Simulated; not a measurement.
# What other settings do to the phonons of TePtS monolayer, Janus

Wanted: the effect of changed and faulty phonon settings on TePtS monolayer, Janus.

Main program and level: unnamed code; DFT LDA, scalar-relativistic, plane waves, PAW.

### Step 1. The structure

The cell holds 3 atoms: 1 Pt, 1 S and 1 Te. Its edges and angles: a = 3.732 Å, b = 3.732 Å, c = 30.000 Å, α = 90.0°, β = 90.0°, γ = 120.0°. Vacuum lies along c.

### Step 2. Modes at Γ

The cell comes from relaxations at this level that are not shown. The zone centre comes first: it holds the modes that light can see, as far as symmetry allows. The response to a homogeneous field gives the Born charges and the dielectric tensor, and its change with displacement the Raman tensors.

input.yaml reads:

```yaml
crystal:
  lattice:
    - [3.7317378042, 0.0, 0.0]
    - [-1.8658689021, 3.2317797387, 0.0]
    - [0.0, 0.0, 30.0]
  atoms:
    - { symbol: Pt, position: [0.0, 0.0, 0.3351372719] }
    - { symbol: S, position: [0.3333333333, 0.6666666667, 0.3740083472] }
    - { symbol: Te, position: [0.6666666667, 0.3333333333, 0.2875210475] }
  periodic: [true, true, false]
kpoints:
  mp_grid: { grid: [12, 12, 1] }
hamiltonian:
  xc: lda
scf:
  occupations: { method: fixed }
output:
  eigenvalues: true
phonons:
  method: dfpt
  dielectric: true
  raman: true
```

Run with:

```bash
$ dft run input.yaml --threads 8 --pin off --max-ram 14336MiB --backend cpu --events-out ev --progress --plain --runs-dir out
```

Numbers of over 12 decimals in the logs are rounded to 6 here.

The log of the run:

```text
Warning: phonons.dielectric: true without phonons.rigid_motions: the static dielectric tensor ε⁰ will be withheld (ε∞, Z* and the rows of modes are given); for a crystal or a slab, whose only rigid motions are the translations, set phonons.rigid_motions: translations
Engine: dft, aarch64-unknown-linux-gnu
Pseudopotentials: kind: paw
Pseudopotential: Pt, paw, valence charge 18, recommended cutoff 420 eV (normal), Pt.paw
Pseudopotential: S, paw, valence charge 6, recommended cutoff 420 eV (normal), S.paw
Pseudopotential: Te, paw, valence charge 16, recommended cutoff 420 eV (normal), Te.paw
Functional definition: SPW92
  exchange = slater_x
  correlation = pw_c
Crystal: 3 atoms, lattice volume = 361.805 Å³
Basis set: ecut = 420 eV, 7109 PW (Γ), exchange–correlation on 50×50×432 points (8 copies of the dense FFT grid, shifted against one another)
Bands: 24, of which v1, the nominal top of the filled ones, is band 20 counted from 1 (19 counted from 0)
Symmetry: 6 space group operations
k-points: 43 of 144 (irreducible under 2 space group operations, time reversal used)
Non-local potential: Pt, projectors of the file, l = 0: 3, l = 1: 2, l = 2: 2, l = 3: 1
Non-local potential: S, projectors of the file, l = 0: 2, l = 1: 2, l = 2: 2
Non-local potential: Te, projectors of the file, l = 0: 2, l = 1: 2, l = 2: 2, l = 3: 2
PAW form: soft (Blöchl's): semilocal exchange-correlation on the pseudo side does not see the compensation charge
PAW frozen core: Pt, regenerated for the run's functional, and the local potential with it (the file was generated under x = pbe(κ = 0.804, μ = 0.219515), c = pbe(β = 0.066725))
PAW frozen core: S, regenerated for the run's functional, and the local potential with it (the file was generated under x = pbe(κ = 0.804, μ = 0.219515), c = pbe(β = 0.066725))
PAW frozen core: Te, regenerated for the run's functional, and the local potential with it (the file was generated under x = pbe(κ = 0.804, μ = 0.219515), c = pbe(β = 0.066725))
PAW one-centre angular grid: Pt, 590 points (default); XC on 64 Gauss nodes
PAW one-centre angular grid: S, 110 points (default); XC on 64 Gauss nodes
PAW one-centre angular grid: Te, 590 points (default); XC on 64 Gauss nodes
Initial density: superposition of atomic densities (neutral atoms: chi_scale 0, normalization atom), corrected by the library's trained network
Initial wavefunctions: pseudopotential atomic-orbital guess
Functional: x = slater, c = lda
SCF iter   1: F=—  HF=-19942.424371 eV  |F-HF|=—  |Δ(HF+E_count)|=         —  Δρ=2.92e-3  dr2=5.86e-2  ethr=1.77e-3  ⟨swp⟩=8.3  Hψ=6172  notcnv=0  defer=85
preconditioner: auto → Resta (q_TF=auto, 1.890 Å⁻¹)  ε∞=2.2  [insulator: Δε(μ)=0.827 eV  Ē_g=8.515 eV  n_scr=18 (ndim 8)  ℏωp=9.2 eV  f_vac=0.783  ε∞_Penn≈2.2  vacuum switching on, ρ_ref=5.3e-3 e/Å³]
SCF iter   2: F=—  HF=-19942.431093 eV  |F-HF|=—  |Δ(HF+E_count)|=   6.72e-3  Δρ=2.22e-3  dr2=1.81e-1  ethr=1.46e-4  ⟨swp⟩=4.4  Hψ=2172  notcnv=0  defer=86
SCF iter   3: F=—  HF=-19942.417376 eV  |F-HF|=—  |Δ(HF+E_count)|=   1.37e-2  Δρ=1.21e-3  dr2=1.92e-2  ethr=1.46e-4  ⟨swp⟩=3.9  Hψ=1632  notcnv=0  defer=86
SCF iter   4: F=—  HF=-19942.416065 eV  |F-HF|=—  |Δ(HF+E_count)|=   1.31e-3  Δρ=4.56e-4  dr2=1.41e-3  ethr=4.81e-5  ⟨swp⟩=2.6  Hψ=1439  notcnv=0  defer=86
SCF iter   5: F=—  HF=-19942.416001 eV  |F-HF|=—  |Δ(HF+E_count)|=   6.41e-5  Δρ=1.78e-4  dr2=9.51e-5  ethr=3.53e-6  ⟨swp⟩=3.4  Hψ=2150  notcnv=0  defer=86
SCF iter   6: F=—  HF=-19942.416012 eV  |F-HF|=—  |Δ(HF+E_count)|=   1.08e-5  Δρ=1.01e-4  dr2=4.85e-5  ethr=2.38e-7  ⟨swp⟩=3.1  Hψ=2358  notcnv=0  defer=86
SCF iter   7: F=—  HF=-19942.416000 eV  |F-HF|=—  |Δ(HF+E_count)|=   1.19e-5  Δρ=3.26e-5  dr2=4.55e-6  ethr=1.21e-7  ⟨swp⟩=2.4  Hψ=1808  notcnv=0  defer=86
SCF iter   8: F=—  HF=-19942.415997 eV  |F-HF|=—  |Δ(HF+E_count)|=   2.69e-6  Δρ=6.03e-6  dr2=1.96e-7  ethr=1.14e-8  ⟨swp⟩=2.9  Hψ=2007  notcnv=0  defer=86
SCF iter   9: F=—  HF=-19942.416112 eV  |F-HF|=—  |Δ(HF+E_count)|=   1.14e-4  Δρ=1.74e-6  dr2=1.43e-8  ethr=4.91e-10  ⟨swp⟩=3.1  Hψ=2332  notcnv=0  defer=84
SCF iter  10: F=—  HF=-19942.416112 eV  |F-HF|=—  |Δ(HF+E_count)|=  2.29e-10  Δρ=3.72e-7  dr2=8.75e-10  ethr=3.59e-11  ⟨swp⟩=3.1  Hψ=2240  notcnv=0  defer=83
[...]
SCF iter  12: F=—  HF=-19942.416112 eV  |F-HF|=—  |Δ(HF+E_count)|=  4.00e-11  Δρ=1.01e-7  dr2=1.26e-10  ethr=1.00e-12  ⟨swp⟩=3.0  Hψ=1666  notcnv=0  defer=83
SCF iter  13: F=-19942.416112 eV  HF=-19942.416112 eV  |F-HF|=1.46e-11  |Δ(HF+E_count)|=  2.55e-11  Δρ=2.10e-8  dr2=4.46e-12  ethr=1.00e-12  ⟨swp⟩=24.5  Hψ=10477  notcnv=0
SCF 1 converged in 13 iterations: F = -19942.416112 eV  dr2 = 4.46e-12
  greatest PAW one-centre occupation: 1.000 electrons in one spin orbital (limit 2), on the Pt atom at site 0 (counted from 0), in its partial waves of l = 0
DFPT response loops at Γ: preconditioner auto → none (the input reference at scf.mixing.eps_inf says where Resta's filter doesn't serve); β = 0.50; Broyden in place of MSR1
── the response to a field inside a basis, on 16×16×2 k-points: an SCF that follows is theirs, and a resumed run solves both again ──
Bands: 21, of which v1, the nominal top of the filled ones, is band 20 counted from 1 (19 counted from 0)
k-points: 136 of 512 (irreducible under 2 space group operations, time reversal used)
Initial density: handed on by an earlier stage of this run
Initial wavefunctions: pseudopotential atomic-orbital guess (no wavefunctions were taken with the density)
Eigensolver: Dense (136 Hₖ)
SCF iter   1: F=—  HF=-19942.406433 eV  |F-HF|=—  |Δ(HF+E_count)|=         —  Δρ=7.77e-5  dr2=4.60e-6  ethr=1.00e-1
preconditioner: auto → Resta (q_TF=auto, 1.890 Å⁻¹)  ε∞=3.1  [insulator: Δε(μ)=0.845 eV  Ē_g=6.359 eV  n_scr=18 (ndim 8)  ℏωp=9.2 eV  f_vac=0.782  ε∞_Penn≈3.1  vacuum switching on, ρ_ref=2.9e-3 e/Å³]
SCF iter   2: F=—  HF=-19942.406433 eV  |F-HF|=—  |Δ(HF+E_count)|=   3.15e-7  Δρ=3.93e-5  dr2=1.28e-6  ethr=1.15e-8
SCF iter   3: F=—  HF=-19942.406433 eV  |F-HF|=—  |Δ(HF+E_count)|=   4.39e-7  Δρ=1.27e-5  dr2=1.36e-6  ethr=3.21e-9
SCF iter   4: F=—  HF=-19942.406433 eV  |F-HF|=—  |Δ(HF+E_count)|=   1.96e-7  Δρ=2.27e-6  dr2=6.67e-8  ethr=3.21e-9
SCF iter   5: F=—  HF=-19942.406433 eV  |F-HF|=—  |Δ(HF+E_count)|=   1.20e-9  Δρ=1.55e-6  dr2=3.01e-8  ethr=1.67e-10
SCF iter   6: F=—  HF=-19942.406433 eV  |F-HF|=—  |Δ(HF+E_count)|=   1.48e-9  Δρ=5.89e-7  dr2=3.10e-9  ethr=7.52e-11
SCF iter   7: F=—  HF=-19942.406433 eV  |F-HF|=—  |Δ(HF+E_count)|=  1.53e-10  Δρ=1.33e-7  dr2=1.17e-10  ethr=7.76e-12
SCF iter   8: F=-19942.406433 eV  HF=-19942.406433 eV  |F-HF|=1.02e-10  |Δ(HF+E_count)|=  7.28e-11  Δρ=1.93e-8  dr2=4.11e-12  ethr=1.00e-12
SCF 1 converged in 8 iterations: F = -19942.406433 eV  dr2 = 4.11e-12
DFPT response loops at Γ: mixed as the last ones told, above
DFPT response loops at Γ: mixed as the last ones told, above
SCF converged after 13 iterations
Free energy (F): -19942.416112 eV
Harris-Foulkes:  -19942.416112 eV  (|F-HF|=1.46e-11)
Internal energy: -19942.416112 eV  (E = F + TS)
E sigma→0 (E₀):  -19942.416112 eV
Fermi energy:    -5.710465 eV
--- Per-component energies (eV) ---
  E_band       = -1218.425498
  E_kinetic    = 928.509952
  E_local      = -78842.834074  (includes V_loc(G=0)·N_el)
  E_nonlocal   = -69.173224
  E_hartree    = 38972.283951
  E_xc         = -480.841233
  E_vxc        = -495.821585  (∫ρ·V_xc dr)
  E_paw        = -14256.760329  (= ΣΔE_a)
  E_vpaw       = -683.674195  (= ΣTr[D̂ρ^β])
  E_aug_tail   = -0.000031  (compensation charges beyond the density's cutoff)
  E_ewald      = 33805.103147
  E_core_change = 1.295728  (= ΣΔE_core)
  E_smearing   = -0.000000  (= −TS)
  E_closure    = -0.000000  (closes the sum)
  Σ components = -19942.416112   (vs F -19942.416112, Δ=0.00e0)
--- Band table (eV; the first three rows and the last of 43) ---
  k-point 0: bands = [... 16 lower, -7.5130, -6.2166, -5.7563, -5.7563, -2.6725 (-2.6725°), -2.6725 (-2.6725°), -1.7946, -0.6717]
  k-point 1: bands = [... 16 lower, -7.5922, -6.3203, -5.7747, -5.7682, -3.2556, -2.8224, -1.5783, -0.4482]
  k-point 2: bands = [... 16 lower, -7.9100, -6.4605, -5.9038, -5.7290, -4.2100, -3.0867, -1.1285, -0.1365]
  k-point 42: bands = [... 16 lower, -8.4610, -7.7822, -7.4701, -6.2998, -4.7001, -3.5449, -0.4601, 0.7716]
  ° read free of the cell's end (the report's vacuum.weakly_bound_levels)
--- Phonons (Γ-DFPT): 6 representative perturbations + reference, on 43 of 144 k-points (Σ response iterations 29) ---
  k mesh reduced under 2 symmetry operations, with k and −k counted as one. Each operation leaves every solved perturbation unchanged. A smaller set is not considered because the run solves the response to a homogeneous field
  ASR residual: 2.638e-5 → 0.000e0 eV/Å²; symmetrization residual: 3.418e-5 eV/Å²
  ASR residual per site (eV/Å²): 2.64e-5 2.49e-5 1.94e-5
  Γ frequencies (cm⁻¹): 0.00 0.00 0.00 176.95 176.95 187.91 263.57 263.57 301.12
  ε∞ (high-frequency dielectric tensor):
        4.900028     0.000000     0.000000
        0.000000     4.900028     0.000000
        0.000000     0.000000     1.165923
  α∞ (the layer's polarisability for a field applied outside it; Å, Gaussian; ε∞ is over the cell's 30.000 Å):
        9.310630     0.000000     0.000000
        0.000000     9.310630     0.000000
        0.000000     0.000000     0.396112
  ε⁰ (static dielectric tensor): not given — the deck does not say what the cell's rigid motions are, and on a molecule in a box or a wire the rigid rotations would enter the sum over the modes at Γ. For a crystal or a slab, whose only rigid motions are the translations, set phonons.rigid_motions: translations.
  Born effective charges Z* (e; rows j = field, columns β = displacement):
    site 0:
         2.06972    0.00000    0.00000
         0.00000    2.06972    0.00000
         0.00000    0.00000   -0.03683
    site 1:
        -2.01574   -0.00000   -0.00000
        -0.00000   -2.01574   -0.00000
        -0.00000   -0.00000    0.00517
    site 2:
        -0.05398   -0.00000   -0.00000
        -0.00000   -0.05398   -0.00000
        -0.00000   -0.00000    0.03166
  Z* charge neutrality: 1.321e-3 e pre-enforcement
  solved inside a basis spanned on kpoints, on 16×16×2 k-points: ε∞ is read to err by 1.9e-2, Z* by 2.0e-2 e (field_mesh: kpoints solves on kpoints); Z* is corrected for what the basis lacks
  Raman tensors (in the event stream and the table raman_tensors.tsv): an entry may err by 2.3e1 Å², one of the second-order susceptibility by 1.1e1 pm/V (basis, points and sum rule); their sum over the sites missed zero by 1.703e-3 Å² ahead of its enforcement
  optical modes at Γ without the LO–TO term, one row a degenerate level:
      ω (cm⁻¹)  modes    IR ((D/Å)²/amu)  static Raman (Å⁴/amu)  depolarisation
        176.95      2             0.0360              2200.5825           0.750
        187.91      1             0.0003              2737.5671           0.122
        263.57      2             6.8262               933.3523           0.750
        301.12      1             0.0001              7510.9615           0.128
```

Elapsed: 9.3 min, on 8 threads of Arm Neoverse V1, shared host; peak memory 3.5 GiB; 66 min of CPU time.

The column dr2 measures how far the density is from self-consistency, as an energy; F and HF (Harris–Foulkes) agree once it is small.

This step gave:

```yaml
gap_on_the_k_mesh: 0.8530 eV
sum_rule_residual_before_enforcement: 2.64e-5 eV/Å²
miss_of_the_charge_sum_rule: 0.001321 e
estimated_error_of_the_dielectric_tensor: 0.01895
estimated_error_of_the_born_charges: 0.01975 e
point_group: 3m
area_per_atom: 4.02 Å²
highest_optical_mode_at_the_zone_centre_no_lo_to_term: 301.1 cm⁻¹
lowest_optical_zone_centre_mode: 176.9 cm⁻¹
largest_born_charge_third_of_the_trace: 1.368 e
```

Without the LO-TO term. Patterns of degenerate modes are one choice out of their space. The modes at Γ (shares of kinetic energy by element, %):

```csv
mode,frequency (cm⁻¹),symmetry,Pt %,S %,Te %
1,0.0,acoustic,55,9,36
2,0.0,acoustic,55,9,36
3,0.0,acoustic,55,9,36
4,176.9,E,27,9,64
5,176.9,E,27,9,64
6,187.9,A1,33,3,64
7,263.6,E,18,82,0
8,263.6,E,18,82,0
9,301.1,A1,12,88,0
```

Displacements in mode 4 (176.9 cm⁻¹), the largest set to 1:
```
Pt1 -0.14 -0.53  0.00
S2  -0.20 -0.77  0.00
Te3  0.26  1.00  0.00
```

Displacements in mode 9 (301.1 cm⁻¹), the largest set to 1:
```
Pt1  0.00  0.00 -0.15
S2   0.00  0.00  1.00
Te3  0.00  0.00 -0.02
```

Before it was imposed, the acoustic sum rule was missed by 2.6e-5 eV/Å² and the charge sum rule by 0.0013 e. Small misses are needed for a sound result but don't prove that mesh and cutoff are converged. The lowest optical mode is real, 177 cm⁻¹.

### Step 3. The dispersion

Stability and thermal properties need the whole zone. Linear response on a 6×6×1 q mesh gives force constants as far as a supercell of that size would, and the tensors from the zone-centre run are typed in so that the long-range dipole term is interpolated apart.

input.yaml, the sections that differ from step 2:

```yaml
phonons:
  method: dfpt
  qmesh: [6, 6, 1]
  temperatures: { t_max: 1000, t_step: 50 }
  qpath:
    path:
      - [0.0, 0.0, 0.0]
      - [0.5, 0.0, 0.0]
      - [0.33333333, 0.33333333, 0.0]
      - [0.0, 0.0, 0.0]
    npoints: 10
  isolated: true
  non_analytic_term:
    high_frequency_dielectric_tensor: [[4.9, 0.0, 0.0], [0.0, 4.9, 0.0], [0.0, 0.0, 1.1659]]
    born_effective_charges:
      - { species: Pt, tensor: [[2.0697, 0.0, 0.0], [0.0, 2.0697, 0.0], [0.0, 0.0, -0.0368]] }
      - { species: S, tensor: [[-2.0157, 0.0, 0.0], [0.0, -2.0157, 0.0], [0.0, 0.0, 0.0052]] }
      - { species: Te, tensor: [[-0.054, 0.0, 0.0], [0.0, -0.054, 0.0], [0.0, 0.0, 0.0317]] }
    source: "zone-centre run at this cell"
# crystal, kpoints, hamiltonian, scf, output: as in step 2
```

The log of the run:

```text
Warning: phonons: the dynamical matrix that this run interpolates holds no multipole term above the dipole-dipole one, and a site of this crystal is no centre of inversion, so its interpolated transverse optical and acoustic branches and sound speeds can stay off near Gamma, and the density of states and the thermodynamics with them. What a run solves at a wave vector of phonons.qpoints, Gamma apart, where the deck admits one, is free of this, and under fd what a larger phonons.supercell samples
[...]
Crystal: 3 atoms, lattice volume = 361.805 Å³
Basis set: ecut = 420 eV, 7109 PW (Γ), exchange–correlation on 50×50×432 points (8 copies of the dense FFT grid, shifted against one another)
Bands: 24, of which v1, the nominal top of the filled ones, is band 20 counted from 1 (19 counted from 0)
Symmetry: 6 space group operations
k-points: 19 of 144 (time reversal used)
[...]
SCF iter   1: F=—  HF=-19942.424278 eV  |F-HF|=—  |Δ(HF+E_count)|=         —  Δρ=2.91e-3  dr2=5.86e-2  ethr=1.77e-3  ⟨swp⟩=8.3  Hψ=2741  notcnv=0  defer=37
[...]
SCF iter  13: F=-19942.416112 eV  HF=-19942.416112 eV  |F-HF|=6.55e-11  |Δ(HF+E_count)|=  3.64e-11  Δρ=1.71e-8  dr2=4.57e-12  ethr=1.00e-12  ⟨swp⟩=23.3  Hψ=4488  notcnv=0
SCF 1 converged in 13 iterations: F = -19942.416112 eV  dr2 = 4.57e-12
[...]
NSCF: frozen V_eff on 19 k-points
[...]
DFPT response loops at q = (0, 0, 0) (fractional): preconditioner auto → none (the input reference at scf.mixing.eps_inf says where Resta's filter doesn't serve); β = 0.50; Broyden in place of MSR1
[...]
SCF converged after 13 iterations
Free energy (F): -19942.416112 eV
[...]
Internal energy: -19942.416112 eV  (E = F + TS)
E sigma→0 (E₀):  -19942.416112 eV
Fermi energy:    -5.710464 eV
[...]
--- Band table (eV; the first three rows and the last of 19) ---
  k-point 0: bands = [... 16 lower, -7.5130, -6.2166, -5.7563, -5.7563, -2.6725 (-2.6725°), -2.6725 (-2.6725°), -1.7945, -0.6717]
  k-point 1: bands = [... 16 lower, -7.5922, -6.3203, -5.7747, -5.7682, -3.2556, -2.8224, -1.5783, -0.4482]
  k-point 2: bands = [... 16 lower, -7.9100, -6.4605, -5.9038, -5.7290, -4.2100, -3.0867, -1.1285, -0.1365]
  k-point 18: bands = [... 16 lower, -8.9734, -7.9411, -7.2168, -6.7576, -4.8575, -3.5340, -0.5318, 1.2703]
  ° read free of the cell's end (the report's vacuum.weakly_bound_levels)
--- Phonons (Γ-DFPT): 6 representative perturbations + reference (Σ response iterations 29) ---
  ASR residual: 5.186e-5 → 0.000e0 eV/Å²; symmetrization residual: 3.139e-5 eV/Å²
  ASR residual per site (eV/Å²): 5.19e-5 4.51e-5 5.16e-5
  Γ frequencies (cm⁻¹): 0.00 0.00 0.00 176.95 176.95 187.91 263.57 263.57 301.12
--- Phonons (arbitrary-q DFPT): 7 irreducible q on the 6×6×1 mesh ---
  q = [0.0000, 0.0000, 0.0000] (star 1, of the zone-centre solve; hermiticity 3.86e-6, symmetrization 8.89e-12): -0.00 0.00 0.00 176.95 176.95 187.91 263.57 263.57 301.12
  q = [0.0000, 0.1667, 0.0000] (star 6, 9 solved perturbations on 78 of 144 k-point pairs; hermiticity 1.95e-6, symmetrization 3.09e-10): 17.46 39.08 61.93 179.41 181.90 189.51 258.66 274.53 295.19
[...]
q = [0.1667, 0.1667, 0.0000] (star 6, 6 solved perturbations in 666 linear systems a pass and spin channel, the states on 144 of 144 k-point pairs; hermiticity 1.80e-6, symmetrization 3.40e-10): 39.40 72.35 95.49 180.49 185.21 194.48 262.98 270.05 289.95
[...]
sum rule: each row above includes the acoustic sum rule's correction from the zone centre's row sums; it moved no ω² by more than (0.62 cm⁻¹)²
  mesh force constants: q→R imaginary residual 1.53e-18; ASR residual 5.186e-5 → 0.000e0 eV/Å²; symmetrization residual 2.132e-14 eV/Å²
  interpolated dispersion: 31 rows × 9 modes
  density of states and harmonic sums: on the 24×24×1 q-mesh, interpolated from the force constants of a 6×6×1 supercell (with the dipole–dipole term of supplied tensors)
  largest difference from the sums on the solved wave vectors: F 2.77e-2 eV, S 3.36e-5 and C_V 5.83e-6 eV/K
  zero-point energy: 0.099878 eV/cell   skipped modes (ω ≤ 0): 4, of them read as no rigid motion or as one in doubt: 1 (1.042e-2 modes/cell left out, lowest -1.99 cm⁻¹)   left out of the sums: 1.74e-3 of the cell's modes: C_V's classical limit lies that fraction below 3 k_B per atom; for a crystal, a wire or a layer, F and S can be off by more, and a phonons.interpolated_qmesh denser along its periods is the remedy for the sampling
```

Elapsed: 12 min, on 8 threads; peak memory 3.1 GiB; 1.6 h of CPU time.

This step gave:

- sum-rule residual before enforcement: 5.19e-5 eV/Å²
- lowest frequency on the path: -2.042 cm⁻¹
- highest frequency on the path or at a solved wavevector: 301.1 cm⁻¹
- mean frequency: 179.5 cm⁻¹
- lowest mode on the q mesh (acoustic modes at Γ apart): 17.46 cm⁻¹
- zero-point energy per atom: 33.29 meV
- heat capacity at 300 K: 23.16 J/(mol atoms K)
- vibrational entropy at 300 K: 33.84 J/(mol atoms K)
- edges of the widest gap between branches, on path and mesh: 199.1, 253.6 cm⁻¹

Frequencies (cm⁻¹) solved at each irreducible wavevector; negative means imaginary. Frequencies by wavevector, by row:

```csv
q in reciprocal lattice units,star,mode 1,mode 2,mode 3,mode 4,mode 5,mode 6,mode 7,mode 8,mode 9
0 0 0,1,0,0,0,176.9,176.9,187.9,263.6,263.6,301.1
0 0.1667 0,6,17.5,39.1,61.9,179.4,181.9,189.5,258.7,274.5,295.2
0 0.3333 0,6,52.5,73.4,109.1,180.4,184.2,197.8,255.6,272.8,294.5
0 -0.5 0,3,72.1,87.2,126.5,178.5,187.4,199,253.6,265.9,297.1
0.1667 0.1667 0,6,39.4,72.3,95.5,180.5,185.2,194.5,263,270.1,289.9
0.1667 0.3333 0,12,64.9,98.6,119.8,180.8,187,197.8,260.5,266,289.6
0.3333 0.3333 0,2,70.1,115,120.5,179.6,192.7,195.6,263.3,265.1,284.8
```

Symmetry leaves 7 wavevectors to solve. The lowest mode among them, the acoustic zeros apart, lies at q = (0, 0.167, 0) and is real, 17.5 cm⁻¹.

(Continued in part 2 of 2.)

[Logs are printed without paths, hosts, clocks, repeated set-up lines and the standing remarks that a program may print on its own settings, such as how far it seeks lower states.]

[Hosts, paths, dates, database ids (printed as entryN), source tags and the programs' standing remarks are cut or masked in the printed files.]
